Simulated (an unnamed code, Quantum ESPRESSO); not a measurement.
# Charging Fe(110), 5 layers, part 4 of 7

Aim: potential against charge for Fe(110), 5 layers facing a metal electrode, and the capacitance that follows.

Quantum ESPRESSO 7.5; plane-wave DFT, LDA, GBRV ultrasoft pseudopotentials; geometry by the unnamed code with PAW datasets.

So far. Step 5 (SCF with pw.x): The run needed 33 iterations to bring the estimated error under 1e-08 Ry. The cell keeps a moment of 12.1 μB. Step 5 (SCF with pw.x): The electrode's potential over the Fermi level goes from 3.905 to 5.044 eV, the far face's from 5.067 to 5.071 eV.

### 6. SCF with pw.x: charge 0.0087 e

Input file q3.in:

```
&control
  prefix = 'q3'
  outdir = './out'
  pseudo_dir = './pseudo'
  calculation = 'scf'
  tprnfor = .true.
/
&system
  ibrav = 0
  nat = 5
  ntyp = 1
  ecutwfc = 40
  ecutrho = 200
  occupations = 'smearing'
  smearing = 'mv'
  degauss = 0.02
  assume_isolated = 'esm'
  esm_bc = 'bc3'
  tot_charge = 0.0087
  nspin = 2
  starting_magnetization(1) = 0.42
/
&electrons
  conv_thr = 1e-08
  mixing_beta = 0.4
  electron_maxstep = 120
  mixing_mode = 'local-TF'
  startingpot = 'file'
/
ATOMIC_SPECIES
  Fe  55.8450  fe_lda_v1.5.uspp.F.UPF
CELL_PARAMETERS angstrom
  2.02939646200000 -1.43500000000000 0.00000000000000
  2.02939646200000 1.43500000000000 0.00000000000000
  0.00000000000000 0.00000000000000 23.11758584800000
ATOMIC_POSITIONS crystal
  Fe  0.000000000000 0.000000000000 -0.108563191484
  Fe  0.500000000000 0.500000000000 -0.020777361384
  Fe  0.000000000000 0.000000000000 0.067008468616
  Fe  0.500000000000 0.500000000000 0.153099458270
  Fe  0.000000000000 0.000000000000 0.238334527459
K_POINTS automatic
  12 12 1 0 0 0
```

Started as:

```sh
cp -r out/q2.save out/q3.save
OMP_NUM_THREADS=1 mpirun -n 8 pw.x -nk 8 -in q3.in > q3.out
```

The program printed:

```text
[banner, memory and clock lines left out]
Program PWSCF v.7.5 starts
[...]
Message from routine setup:
[...]
number of electrons       =        79.99
     number of Kohn-Sham states=           48
     kinetic-energy cutoff     =      40.0000  Ry
     charge density cutoff     =     200.0000  Ry
[...]
number of k points=    43  Marzari-Vanderbilt smearing, width (Ry)=  0.0200
[...]
Dense  grid:    43533 G-vectors     FFT dimensions: (  24,  24, 200)
[...]
The initial density is read from file :
[...]
negative rho (up, down):  4.516E-04 6.706E-04
     Starting wfcs are   65 randomized atomic wfcs
[...]
negative rho (up, down):  5.714E-04 6.920E-04
[...]
estimated scf accuracy    <       4.97488083 Ry
     total magnetization       =    12.21 Bohr mag/cell
     absolute magnetization    =    12.58 Bohr mag/cell
[...]
negative rho (up, down):  5.179E-04 6.470E-04
[...]
estimated scf accuracy    <       1.56101623 Ry
     total magnetization       =    11.61 Bohr mag/cell
     absolute magnetization    =    12.00 Bohr mag/cell
[...]
negative rho (up, down):  4.968E-04 6.301E-04
[...]
estimated scf accuracy    <       0.02020706 Ry
     total magnetization       =    11.98 Bohr mag/cell
     absolute magnetization    =    12.32 Bohr mag/cell
[...]
negative rho (up, down):  4.416E-04 5.956E-04
[...]
estimated scf accuracy    <       0.04038440 Ry
     total magnetization       =    12.11 Bohr mag/cell
     absolute magnetization    =    12.44 Bohr mag/cell
[...]
negative rho (up, down):  3.071E-04 4.798E-04
[...]
estimated scf accuracy    <       0.01376026 Ry
     total magnetization       =    12.07 Bohr mag/cell
     absolute magnetization    =    12.40 Bohr mag/cell
[...]
negative rho (up, down):  1.917E-04 3.632E-04
[...]
estimated scf accuracy    <       0.02509874 Ry
     total magnetization       =    12.08 Bohr mag/cell
     absolute magnetization    =    12.42 Bohr mag/cell
[...]
negative rho (up, down):  1.088E-04 2.616E-04
[...]
estimated scf accuracy    <       0.03399092 Ry
     total magnetization       =    12.05 Bohr mag/cell
     absolute magnetization    =    12.38 Bohr mag/cell
[...]
negative rho (up, down):  9.364E-05 2.419E-04
[...]
estimated scf accuracy    <       0.00375384 Ry
     total magnetization       =    12.05 Bohr mag/cell
     absolute magnetization    =    12.39 Bohr mag/cell
[...]
negative rho (up, down):  1.223E-04 2.856E-04
[...]
estimated scf accuracy    <       0.00252910 Ry
     total magnetization       =    12.05 Bohr mag/cell
     absolute magnetization    =    12.39 Bohr mag/cell
[...]
negative rho (up, down):  1.367E-04 3.083E-04
[...]
estimated scf accuracy    <       0.00196581 Ry
     total magnetization       =    12.06 Bohr mag/cell
     absolute magnetization    =    12.40 Bohr mag/cell
[...]
negative rho (up, down):  1.987E-04 3.894E-04
[...]
estimated scf accuracy    <       0.00043015 Ry
     total magnetization       =    12.06 Bohr mag/cell
     absolute magnetization    =    12.40 Bohr mag/cell
[...]
negative rho (up, down):  1.837E-04 3.770E-04
[...]
estimated scf accuracy    <       0.00338891 Ry
     total magnetization       =    12.07 Bohr mag/cell
     absolute magnetization    =    12.41 Bohr mag/cell
[...]
negative rho (up, down):  2.126E-04 4.142E-04
[...]
estimated scf accuracy    <       0.00024733 Ry
     total magnetization       =    12.07 Bohr mag/cell
     absolute magnetization    =    12.41 Bohr mag/cell
[...]
negative rho (up, down):  3.022E-04 5.215E-04
[...]
estimated scf accuracy    <       0.00001627 Ry
     total magnetization       =    12.07 Bohr mag/cell
     absolute magnetization    =    12.41 Bohr mag/cell
[...]
negative rho (up, down):  3.165E-04 5.396E-04
[...]
estimated scf accuracy    <       0.00004182 Ry
     total magnetization       =    12.08 Bohr mag/cell
     absolute magnetization    =    12.41 Bohr mag/cell
[...]
negative rho (up, down):  2.922E-04 5.125E-04
[...]
estimated scf accuracy    <       0.00018845 Ry
     total magnetization       =    12.08 Bohr mag/cell
     absolute magnetization    =    12.41 Bohr mag/cell
[...]
negative rho (up, down):  3.058E-04 5.292E-04
[...]
estimated scf accuracy    <       0.00016662 Ry
     total magnetization       =    12.08 Bohr mag/cell
     absolute magnetization    =    12.41 Bohr mag/cell
[...]
negative rho (up, down):  4.123E-04 6.423E-04
[...]
estimated scf accuracy    <       0.00004353 Ry
     total magnetization       =    12.07 Bohr mag/cell
     absolute magnetization    =    12.41 Bohr mag/cell
[...]
negative rho (up, down):  4.222E-04 6.520E-04
[...]
estimated scf accuracy    <       0.00002183 Ry
     total magnetization       =    12.07 Bohr mag/cell
     absolute magnetization    =    12.41 Bohr mag/cell
[...]
negative rho (up, down):  4.264E-04 6.561E-04
[...]
estimated scf accuracy    <       0.00001080 Ry
     total magnetization       =    12.07 Bohr mag/cell
     absolute magnetization    =    12.41 Bohr mag/cell
[...]
negative rho (up, down):  4.544E-04 6.841E-04
[...]
estimated scf accuracy    <       0.00000113 Ry
     total magnetization       =    12.07 Bohr mag/cell
     absolute magnetization    =    12.41 Bohr mag/cell
[...]
negative rho (up, down):  4.418E-04 6.718E-04
[...]
estimated scf accuracy    <       0.00000320 Ry
     total magnetization       =    12.08 Bohr mag/cell
     absolute magnetization    =    12.41 Bohr mag/cell
[...]
negative rho (up, down):  4.528E-04 6.828E-04
[...]
estimated scf accuracy    <       0.00000125 Ry
     total magnetization       =    12.08 Bohr mag/cell
     absolute magnetization    =    12.41 Bohr mag/cell
[...]
negative rho (up, down):  4.466E-04 6.766E-04
[...]
estimated scf accuracy    <       0.00000297 Ry
     total magnetization       =    12.08 Bohr mag/cell
     absolute magnetization    =    12.41 Bohr mag/cell
[...]
negative rho (up, down):  4.477E-04 6.778E-04
[...]
estimated scf accuracy    <       0.00000187 Ry
     total magnetization       =    12.08 Bohr mag/cell
     absolute magnetization    =    12.41 Bohr mag/cell
[...]
negative rho (up, down):  4.410E-04 6.714E-04
[...]
estimated scf accuracy    <       0.00000238 Ry
     total magnetization       =    12.08 Bohr mag/cell
     absolute magnetization    =    12.41 Bohr mag/cell
[...]
negative rho (up, down):  4.491E-04 6.796E-04
[...]
estimated scf accuracy    <       0.00000038 Ry
     total magnetization       =    12.08 Bohr mag/cell
     absolute magnetization    =    12.41 Bohr mag/cell
[...]
negative rho (up, down):  4.546E-04 6.851E-04
[...]
estimated scf accuracy    <       0.00000009 Ry
     total magnetization       =    12.08 Bohr mag/cell
     absolute magnetization    =    12.41 Bohr mag/cell
[...]
negative rho (up, down):  4.562E-04 6.867E-04
[...]
estimated scf accuracy    <       0.00000004 Ry
     total magnetization       =    12.08 Bohr mag/cell
     absolute magnetization    =    12.41 Bohr mag/cell
[...]
negative rho (up, down):  4.580E-04 6.884E-04
[...]
estimated scf accuracy    <       0.00000009 Ry
     total magnetization       =    12.08 Bohr mag/cell
     absolute magnetization    =    12.41 Bohr mag/cell
[...]
negative rho (up, down):  4.600E-04 6.903E-04
[...]
estimated scf accuracy    <       0.00000001 Ry
     total magnetization       =    12.08 Bohr mag/cell
     absolute magnetization    =    12.41 Bohr mag/cell
[...]
negative rho (up, down):  4.600E-04 6.903E-04
[...]
the Fermi energy is    -6.2029 ev
!    total energy              =   -1251.34019081 Ry
     estimated scf accuracy    <          1.6E-09 Ry
     smearing contrib. (-TS)   =       0.00514044 Ry
     internal energy E=F+TS    =   -1251.34533126 Ry
[...]
one-electron contribution = -123191.66402713 Ry
     hartree contribution      =   61572.44261142 Ry
     xc contribution           =    -143.93385867 Ry
     ewald contribution        =   60511.80994312 Ry
     total magnetization       =    12.08 Bohr mag/cell
     absolute magnetization    =    12.41 Bohr mag/cell
     convergence has been achieved in  32 iterations
     negative rho (up, down):  4.600E-04 6.903E-04
[...]
Total force =     0.043461     Total SCF correction =     0.000526
[...]
```

This step gave:

- Fermi energy: -6.203 eV
- magnetization: 12.08 μB
- site moments: 2.591, 2.355, 2.234, 2.285, 2.552 μB
- vacuum line at the lower end of the cell, over the Fermi level: 5.064 eV
- slope of the potential above: 0.2701 eV/Å
- vacuum line at the upper end of the cell, over the Fermi level: 6.203 eV

The electrode's potential over the Fermi level goes from 5.044 to 6.203 eV, the far face's from 5.071 to 5.064 eV.

### 7. Self-consistent run: charge 0.0175 e

q4.in, as its differences from the input of step 6:

```diff
@@ -1,3 +1,3 @@
 &control
-  prefix = 'q3'
+  prefix = 'q4'
   outdir = './out'
@@ -18,3 +18,3 @@
   esm_bc = 'bc3'
-  tot_charge = 0.0087
+  tot_charge = 0.0175
   nspin = 2
```

Started as:

```sh
cp -r out/q3.save out/q4.save
OMP_NUM_THREADS=1 mpirun -n 8 pw.x -nk 8 -in q4.in > q4.out
```

The program printed:

```text
[banner, memory and clock lines left out]
Program PWSCF v.7.5 starts
[...]
Message from routine setup:
[...]
number of electrons       =        79.98
     number of Kohn-Sham states=           48
     kinetic-energy cutoff     =      40.0000  Ry
     charge density cutoff     =     200.0000  Ry
[...]
number of k points=    43  Marzari-Vanderbilt smearing, width (Ry)=  0.0200
[...]
Dense  grid:    43533 G-vectors     FFT dimensions: (  24,  24, 200)
[...]
The initial density is read from file :
[...]
negative rho (up, down):  4.599E-04 6.902E-04
     Starting wfcs are   65 randomized atomic wfcs
[...]
negative rho (up, down):  4.860E-04 6.335E-04
[...]
estimated scf accuracy    <       5.10828971 Ry
     total magnetization       =    12.22 Bohr mag/cell
     absolute magnetization    =    12.59 Bohr mag/cell
[...]
negative rho (up, down):  4.800E-04 6.286E-04
[...]
estimated scf accuracy    <       1.61586450 Ry
     total magnetization       =    11.62 Bohr mag/cell
     absolute magnetization    =    12.00 Bohr mag/cell
[...]
negative rho (up, down):  4.905E-04 6.357E-04
[...]
estimated scf accuracy    <       0.02625697 Ry
     total magnetization       =    11.98 Bohr mag/cell
     absolute magnetization    =    12.32 Bohr mag/cell
[...]
negative rho (up, down):  4.279E-04 5.941E-04
[...]
estimated scf accuracy    <       0.02601203 Ry
     total magnetization       =    12.11 Bohr mag/cell
     absolute magnetization    =    12.44 Bohr mag/cell
[...]
negative rho (up, down):  3.085E-04 4.890E-04
[...]
estimated scf accuracy    <       0.01044329 Ry
     total magnetization       =    12.08 Bohr mag/cell
     absolute magnetization    =    12.41 Bohr mag/cell
[...]
negative rho (up, down):  2.113E-04 3.933E-04
[...]
estimated scf accuracy    <       0.03062907 Ry
     total magnetization       =    12.09 Bohr mag/cell
     absolute magnetization    =    12.42 Bohr mag/cell
[...]
negative rho (up, down):  1.323E-04 3.029E-04
[...]
estimated scf accuracy    <       0.03515019 Ry
     total magnetization       =    12.06 Bohr mag/cell
     absolute magnetization    =    12.39 Bohr mag/cell
[...]
negative rho (up, down):  1.122E-04 2.770E-04
[...]
estimated scf accuracy    <       0.00290564 Ry
     total magnetization       =    12.07 Bohr mag/cell
     absolute magnetization    =    12.40 Bohr mag/cell
[...]
negative rho (up, down):  1.177E-04 2.881E-04
[...]
estimated scf accuracy    <       0.00410500 Ry
     total magnetization       =    12.07 Bohr mag/cell
     absolute magnetization    =    12.40 Bohr mag/cell
[...]
negative rho (up, down):  1.591E-04 3.500E-04
[...]
estimated scf accuracy    <       0.00135769 Ry
     total magnetization       =    12.07 Bohr mag/cell
     absolute magnetization    =    12.41 Bohr mag/cell
[...]
negative rho (up, down):  1.599E-04 3.524E-04
[...]
estimated scf accuracy    <       0.00078957 Ry
     total magnetization       =    12.07 Bohr mag/cell
     absolute magnetization    =    12.40 Bohr mag/cell
[...]
negative rho (up, down):  1.793E-04 3.781E-04
[...]
estimated scf accuracy    <       0.00039881 Ry
     total magnetization       =    12.07 Bohr mag/cell
     absolute magnetization    =    12.41 Bohr mag/cell
[...]
negative rho (up, down):  2.032E-04 4.078E-04
[...]
estimated scf accuracy    <       0.00019113 Ry
     total magnetization       =    12.07 Bohr mag/cell
     absolute magnetization    =    12.41 Bohr mag/cell
[...]
negative rho (up, down):  2.450E-04 4.618E-04
[...]
estimated scf accuracy    <       0.00002208 Ry
     total magnetization       =    12.07 Bohr mag/cell
     absolute magnetization    =    12.41 Bohr mag/cell
[...]
negative rho (up, down):  2.994E-04 5.267E-04
[...]
estimated scf accuracy    <       0.00029282 Ry
     total magnetization       =    12.08 Bohr mag/cell
     absolute magnetization    =    12.42 Bohr mag/cell
[...]
negative rho (up, down):  3.549E-04 5.897E-04
[...]
estimated scf accuracy    <       0.00018377 Ry
     total magnetization       =    12.08 Bohr mag/cell
     absolute magnetization    =    12.42 Bohr mag/cell
[...]
negative rho (up, down):  3.876E-04 6.265E-04
[...]
estimated scf accuracy    <       0.00005171 Ry
     total magnetization       =    12.09 Bohr mag/cell
     absolute magnetization    =    12.42 Bohr mag/cell
[...]
negative rho (up, down):  3.918E-04 6.306E-04
[...]
estimated scf accuracy    <       0.00001464 Ry
     total magnetization       =    12.08 Bohr mag/cell
     absolute magnetization    =    12.42 Bohr mag/cell
[...]
negative rho (up, down):  4.042E-04 6.435E-04
[...]
estimated scf accuracy    <       0.00000219 Ry
     total magnetization       =    12.08 Bohr mag/cell
     absolute magnetization    =    12.42 Bohr mag/cell
[...]
negative rho (up, down):  4.087E-04 6.478E-04
[...]
estimated scf accuracy    <       0.00000541 Ry
     total magnetization       =    12.08 Bohr mag/cell
     absolute magnetization    =    12.42 Bohr mag/cell
[...]
negative rho (up, down):  4.387E-04 6.780E-04
[...]
estimated scf accuracy    <       0.00000570 Ry
     total magnetization       =    12.08 Bohr mag/cell
     absolute magnetization    =    12.42 Bohr mag/cell
[...]
negative rho (up, down):  4.461E-04 6.857E-04
[...]
estimated scf accuracy    <       0.00000205 Ry
     total magnetization       =    12.08 Bohr mag/cell
     absolute magnetization    =    12.42 Bohr mag/cell
[...]
negative rho (up, down):  4.535E-04 6.932E-04
[...]
estimated scf accuracy    <       0.00000174 Ry
     total magnetization       =    12.08 Bohr mag/cell
     absolute magnetization    =    12.42 Bohr mag/cell
[...]
negative rho (up, down):  4.596E-04 6.993E-04
[...]
estimated scf accuracy    <       0.00000036 Ry
     total magnetization       =    12.08 Bohr mag/cell
     absolute magnetization    =    12.42 Bohr mag/cell
[...]
negative rho (up, down):  4.626E-04 7.023E-04
[...]
estimated scf accuracy    <       0.00000017 Ry
     total magnetization       =    12.08 Bohr mag/cell
     absolute magnetization    =    12.42 Bohr mag/cell
[...]
negative rho (up, down):  4.614E-04 7.009E-04
[...]
estimated scf accuracy    <       0.00000002 Ry
     total magnetization       =    12.08 Bohr mag/cell
     absolute magnetization    =    12.42 Bohr mag/cell
[...]
negative rho (up, down):  4.633E-04 7.027E-04
[...]
estimated scf accuracy    <       0.00000009 Ry
     total magnetization       =    12.08 Bohr mag/cell
     absolute magnetization    =    12.42 Bohr mag/cell
[...]
negative rho (up, down):  4.644E-04 7.038E-04
[...]
estimated scf accuracy    <       0.00000005 Ry
     total magnetization       =    12.08 Bohr mag/cell
     absolute magnetization    =    12.42 Bohr mag/cell
[...]
negative rho (up, down):  4.676E-04 7.069E-04
[...]
the Fermi energy is    -7.3928 ev
!    total energy              =   -1251.33576185 Ry
     estimated scf accuracy    <          8.9E-09 Ry
     smearing contrib. (-TS)   =       0.00511534 Ry
     internal energy E=F+TS    =   -1251.34087718 Ry
[...]
one-electron contribution = -123184.62803230 Ry
     hartree contribution      =   61565.40841405 Ry
     xc contribution           =    -143.93120206 Ry
     ewald contribution        =   60511.80994312 Ry
     total magnetization       =    12.08 Bohr mag/cell
     absolute magnetization    =    12.42 Bohr mag/cell
     convergence has been achieved in  29 iterations
     negative rho (up, down):  4.676E-04 7.069E-04
[...]
Total force =     0.043448     Total SCF correction =     0.001408
[...]
```

Numbers from this step:

```
Fermi energy                                                   : -7.393 eV
absolute magnetization                                         : 12.42 μB
site moments                                                   : 2.591, 2.356, 2.234, 2.285, 2.555 μB
vacuum line at the lower end of the cell, over the Fermi level : 5.049 eV
slope of the potential above                                   : 0.5432 eV/Å
vacuum line at the upper end of the cell, over the Fermi level : 7.393 eV
```

The electrode's potential over the Fermi level goes from 6.203 to 7.393 eV, the far face's from 5.064 to 5.049 eV.

(Part 4 of 7 ends here.)

[Logs are printed without paths, hosts, clocks, repeated set-up lines and the standing remarks that a program may print on its own settings, such as how far it seeks lower states.]

[Hosts, paths, dates, database ids (printed as entryN), source tags and the programs' standing remarks are cut or masked in the printed files.]

[Maps of the electrostatic potential energy from the unnamed code leave out the sawtooth potential of an applied field or a dipole correction, so their vacuum need not be flat; planar profiles and work functions include it.]
